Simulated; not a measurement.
Entries from a set of simulations; values are calculated unless marked as measured.

```cif
data_pd
_symmetry_space_group_name_H-M 'P 1'
_symmetry_Int_Tables_number 1
_cell_length_a 3.8900
_cell_length_b 2.7506
_cell_length_c 26.2519
_cell_angle_alpha 90.000
_cell_angle_beta 90.000
_cell_angle_gamma 90.000
_cell_volume 280.90
loop_
_atom_site_label
_atom_site_type_symbol
_atom_site_fract_x
_atom_site_fract_y
_atom_site_fract_z
_atom_site_occupancy
Pd1 Pd 0.00000 0.00000 0.34283 1
Pd2 Pd 0.50000 0.50000 0.39522 1
Pd3 Pd 0.00000 0.00000 0.44761 1
Pd4 Pd 0.50000 0.50000 0.50000 1
Pd5 Pd 0.00000 0.00000 0.55239 1
Pd6 Pd 0.50000 0.50000 0.60478 1
Pd7 Pd 0.00000 0.00000 0.65717 1
_calc_subject 'How Pd(110) screens a field'
_calc_method 'plane-wave DFT, LDA, built-in PAW (and 1 further level or step)'
_calc_program 'unnamed code'
_calc_settings_of_one_run 'cutoff 420 eV, 14×18×1 k-mesh, Fermi-Dirac occupations, smearing width 0.1 eV, metal Pd, face 110, 7 layers'
_calc_cost '10 runs, 3.2 min in all on 4 threads of AMD EPYC 9R45, shared host (the runs of this entry)'
_calc_notes 'The program’s warnings: xc potential rough in thin density. The atoms are held at bulk positions with the tabulated experimental lattice constant.'
_calc_work_function '5.24 eV'
_calc_image_plane_upper_face '1.32 Å'
_calc_induced_electrons_on_the_upper_face_over_eps_0e '-1.01'
_calc_equivalent_conductor_thickness_p_eps_0ae '11.0 Å'
_calc_inner_field_over_outer_field '-0.00638'
```

[Logs are printed without paths, hosts, clocks, repeated set-up lines and the standing remarks that a program may print on its own settings, such as how far it seeks lower states.]

[Hosts, paths, dates, database ids (printed as entryN), source tags and the programs' standing remarks are cut or masked in the printed files.]

[Maps of the electrostatic potential energy from the program leave out the sawtooth potential of an applied field or a dipole correction, so their vacuum need not be flat; planar profiles and work functions include it.]
